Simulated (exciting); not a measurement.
**YTlO2: the Tl L₃ edge from the Bethe–Salpeter equation**

How far do the exchange and direct terms reshape the Tl L₃ edge of YTlO2?

Main program and level: exciting sodium; X-ray absorption, core-level Bethe-Salpeter equation, exchange and statically screened direct term, Tamm-Dancoff, all-electron LAPW+lo LDA.

## 1. The starting structure

Symmetry: R-3m, No. 166, trigonal system. Conventional cell: a = 3.512 Å, b = 3.512 Å, c = 19.502 Å, α = 90.00°, β = 90.00°, γ = 120.00°. Tl has 6 O at 2.94 Å nearest. Nearest to Y lie 6 O at 2.32 Å. O has 3 Y at 2.32 Å nearest. Farther neighbours and most contacts between anions are not listed.

Coordinates:

```xyz
4
Lattice="1.7562 1.0140 6.5006 -1.7562 1.0140 6.5006 0.0000 -2.0279 6.5006" Properties=species:S:1:pos:R:3 pbc="T T T"
Tl    0.0000    0.0000    0.0000
Y     0.0000    0.0000    9.7508
O     0.0000    0.0000    4.3746
O     0.0000    0.0000   15.1271
```

Differences between curves are given as r.m.s. difference over r.m.s. height.

## 2. The self-consistent potential

The species files are the program's own, with muffin-tin radii set in the input.

input.xml reads:

```
<input>
  <title>YTlO2</title>
  <structure speciespath="." autormt="false" epslat="1.0e-5">
    <crystal>
      <basevect>3.3187956569 1.9161075659 12.2842880452</basevect>
      <basevect>-3.3187956569 1.9161075659 12.2842880452</basevect>
      <basevect>0.0000000000 -3.8322151318 12.2842880452</basevect>
    </crystal>
    <species speciesfile="Tl.xml" rmt="2.300">
      <atom coord="0.0000000000 0.0000000000 0.0000000000"/>
    </species>
    <species speciesfile="Y.xml" rmt="2.464">
      <atom coord="0.5000000000 0.5000000000 0.5000000000"/>
    </species>
    <species speciesfile="O.xml" rmt="1.786">
      <atom coord="0.2243170000 0.2243170000 0.2243170000"/>
      <atom coord="0.7756830000 0.7756830000 0.7756830000"/>
    </species>
  </structure>
  <groundstate do="fromscratch" xctype="LDA_PW" ngridk="4 4 4" rgkmax="7" gmaxvr="14" nempty="8" swidth="0.001" maxscl="100" epsengy="1e-5"/>
</input>
```

The run is started by

```console
$ OMP_NUM_THREADS=1 mpirun -n 4 exciting
```

The log of the run:

```text
EXCITING SODIUM started
********************************************************************************
* Ground-state run starting from atomic densities                              *
********************************************************************************
+ Starting initialization                                                      +
 Lattice vectors (cartesian) :
      3.3187956569      1.9161075659     12.2842880452
     -3.3187956569      1.9161075659     12.2842880452
      0.0000000000     -3.8322151318     12.2842880452
 Reciprocal lattice vectors (cartesian) :
      0.9466062326      0.5465233632      0.1704938125
     -0.9466062326      0.5465233632      0.1704938125
     -0.0000000000     -1.0930467264      0.1704938125
 Unit cell volume                           :     468.7072168288
 Brillouin zone volume                      :       0.5292220912
 Species :    1 (Tl)
     parameters loaded from                 :    Tl.xml
     name                                   :    thallium
     nuclear charge                         :     -81.00000000
     electronic charge                      :      81.00000000
     atomic mass                            :  372567.96410000
     muffin-tin radius                      :       2.30000000
     # of radial points in muffin-tin       :     600
     atomic positions (lattice) :
       1 :   0.00000000  0.00000000  0.00000000
 Species :    2 (Y)
     parameters loaded from                 :    Y.xml
     name                                   :    yttrium
     nuclear charge                         :     -39.00000000
     electronic charge                      :      39.00000000
     atomic mass                            :  162065.45020000
     muffin-tin radius                      :       2.46400000
     # of radial points in muffin-tin       :     400
     atomic positions (lattice) :
       1 :   0.50000000  0.50000000  0.50000000
 Species :    3 (O)
     parameters loaded from                 :    O.xml
     name                                   :    oxygen
     nuclear charge                         :      -8.00000000
     electronic charge                      :       8.00000000
     atomic mass                            :   29165.12203000
     muffin-tin radius                      :       1.78600000
     # of radial points in muffin-tin       :     250
     atomic positions (lattice) :
       1 :   0.22431700  0.22431700  0.22431700
       2 :   0.77568300  0.77568300  0.77568300
 Total number of atoms per unit cell        :       4
 Spin treatment                             :    spin-unpolarised
 Number of Bravais lattice symmetries       :      12
 Number of crystal symmetries               :      12
 k-point grid                               :       4    4    4
 Total number of k-points                   :      13
 k-point set is reduced with crystal symmetries
 R^MT_min * |G+k|_max (rgkmax)              :       7.00000000
 Species with R^MT_min                      :       3 (O)
 Maximum |G+k| for APW functions            :       3.91937290
 Maximum |G| for potential and density      :      14.00000000
 G-vector grid sizes                        :      60    60    60
 Total number of G-vectors                  :   21787
 Maximum angular momentum used for
     APW functions                          :       8
     computing H and O matrix elements      :       8
     potential and density                  :       8
     inner part of muffin-tin               :       2
 Total nuclear charge                       :    -136.00000000
 Total electronic charge                    :     136.00000000
 Total core charge                          :      94.00000000
 Total valence charge                       :      42.00000000
 Number of empty states                     :       8
 Total number of valence states             :      30
 Maximum Hamiltonian size                   :     530
 Maximum number of plane-waves              :     492
 Total number of local-orbitals             :      38
 Exchange-correlation type                  :       3
     Perdew-Wang, Phys. Rev. B 45, 13244 (1992)
 Smearing scheme                            :    Gaussian
 Smearing width                             :       0.00100000
 Using multisecant Broyden potential mixing
+ Ending initialization                                                        +
********************************************************************************
* Groundstate module started                                                   *
********************************************************************************
 Output level for this task is set to normal
+ Self-consistent loop started                                                 +
 Density and potential initialised from atomic data
+ SCF iteration number :    1                                                  +
 Total energy                               :    -23790.73022447
 _______________________________________________________________
 Fermi energy                               :         0.20343141
 Kinetic energy                             :     27148.57027573
 Coulomb energy                             :    -50445.86621878
 Exchange energy                            :      -480.18741749
 Correlation energy                         :       -13.24686393
 DOS at Fermi energy (states/Ha/cell)       :         0.00000000
 Electron charges :
     core                                   :        94.00000000
     core leakage                           :         0.00075679
     valence                                :        42.00000000
     interstitial                           :         5.03103037
     charge in muffin-tin spheres :
                  atom     1    Tl          :        78.11437675
                  atom     2     Y          :        36.31754845
                  atom     3     O          :         8.26852221
                  atom     4     O          :         8.26852221
     total charge in muffin-tins            :       130.96896963
     total charge                           :       136.00000000
 Estimated fundamental gap                  :         0.10767331
        valence-band maximum at    3      0.5000  0.0000  0.0000
     conduction-band minimum at   13      0.5000  0.5000  0.5000
[... further iterations ...]
| Convergence targets achieved. Performing final SCF iteration                 +
 Total energy                               :    -23809.32183401
 _______________________________________________________________
 Fermi energy                               :         0.20832872
 Kinetic energy                             :     27131.51258433
 Coulomb energy                             :    -50447.92785999
 Exchange energy                            :      -479.68612465
 Correlation energy                         :       -13.22043370
 DOS at Fermi energy (states/Ha/cell)       :         0.00000000
 Electron charges :
     core                                   :        94.00000000
     core leakage                           :         0.00073897
     valence                                :        42.00000000
     interstitial                           :         5.86599209
     charge in muffin-tin spheres :
                  atom     1    Tl          :        78.35552755
                  atom     2     Y          :        36.60013242
                  atom     3     O          :         7.58917397
                  atom     4     O          :         7.58917397
     total charge in muffin-tins            :       130.13400791
     total charge                           :       136.00000000
 Estimated fundamental gap                  :         0.05401768
        valence-band maximum at   13      0.5000  0.5000  0.5000
     conduction-band minimum at    7      0.5000  0.5000  0.0000
+ Self-consistent loop stopped                                                 +
 STATE.OUT is written
********************************************************************************
* Groundstate module stopped                                                   *
********************************************************************************
 Total time spent (seconds)                 :       154.05
- CAUTION! Warnings have been written in file WARNING.OUT !                    -
| EXCITING SODIUM stopped                                                      =
```

Elapsed: 2.6 min, on 4 MPI ranks of Intel Xeon at 2.50GHz (Skylake/Cascade Lake), shared host.

The warnings file holds hints only, no warning.

The mesh shows a gap of 1.47 eV. Core levels (Dirac, from the valence top):

| atom | level | energy (eV) |
| --- | --- | --- |
| Tl | 3s1/2 | -3621.9 |
| Tl | 3p1/2 | -3348.0 |
| Tl | 3p3/2 | -2889.2 |
| Tl | 3d3/2 | -2436.5 |
| Tl | 3d5/2 | -2338.4 |
| Tl | 4s1/2 | -803.6 |
| Tl | 4p1/2 | -685.7 |
| Tl | 4p3/2 | -573.9 |
| Tl | 4d3/2 | -381.3 |
| Tl | 4d5/2 | -360.4 |
| Tl | 4f5/2 | -111.4 |
| Tl | 4f7/2 | -106.8 |
| Tl | 5s1/2 | -125.5 |

## 3. A richer basis for the empty states

Each species file gets more local orbitals, built from u and its energy derivative at 0.15 Ha and u at 0.9 Ha.

input.xml is that of step 2.

SPECIES.xml, added lines reads:

```
<lo l="L">  <!-- L = 0, 1, 2, and 3 from Cs on -->
  <wf matchingOrder="0" trialEnergy="0.1500" searchE="false"/>
  <wf matchingOrder="1" trialEnergy="0.1500" searchE="false"/>
  <wf matchingOrder="0" trialEnergy="0.9000" searchE="false"/>
</lo>
```

The run is started by

```console
$ OMP_NUM_THREADS=1 mpirun -n 4 exciting
```

The log of the run:

```text
EXCITING SODIUM started
********************************************************************************
* Ground-state run starting from atomic densities                              *
********************************************************************************
+ Starting initialization                                                      +
[... lattice and species ...]
 Spin treatment                             :    spin-unpolarised
 Number of Bravais lattice symmetries       :      12
[...]
+ Self-consistent loop stopped                                                 +
 STATE.OUT is written
********************************************************************************
* Groundstate module stopped                                                   *
********************************************************************************
 Total time spent (seconds)                 :       152.75
- CAUTION! Warnings have been written in file WARNING.OUT !                    -
| EXCITING SODIUM stopped                                                      =
[key lines of the parts left out:]
Total energy                               :    -23809.32281377
Fermi energy                               :         0.20854382
```

The job ended after 2.6 min (4 MPI ranks).

Against the first ground state the total energy moves by -7 meV an atom and the gap by 0.00 eV.

[end of part 1 of 3]

[Banner, clock and machine lines of the logs are left out without a mark of their own.]

[Logs are printed without paths, hosts, clocks, repeated set-up lines and the standing remarks that a program may print on its own settings, such as how far it seeks lower states.]

[Hosts, paths, dates, database ids (printed as entryN), source tags and the programs' standing remarks are cut or masked in the printed files.]
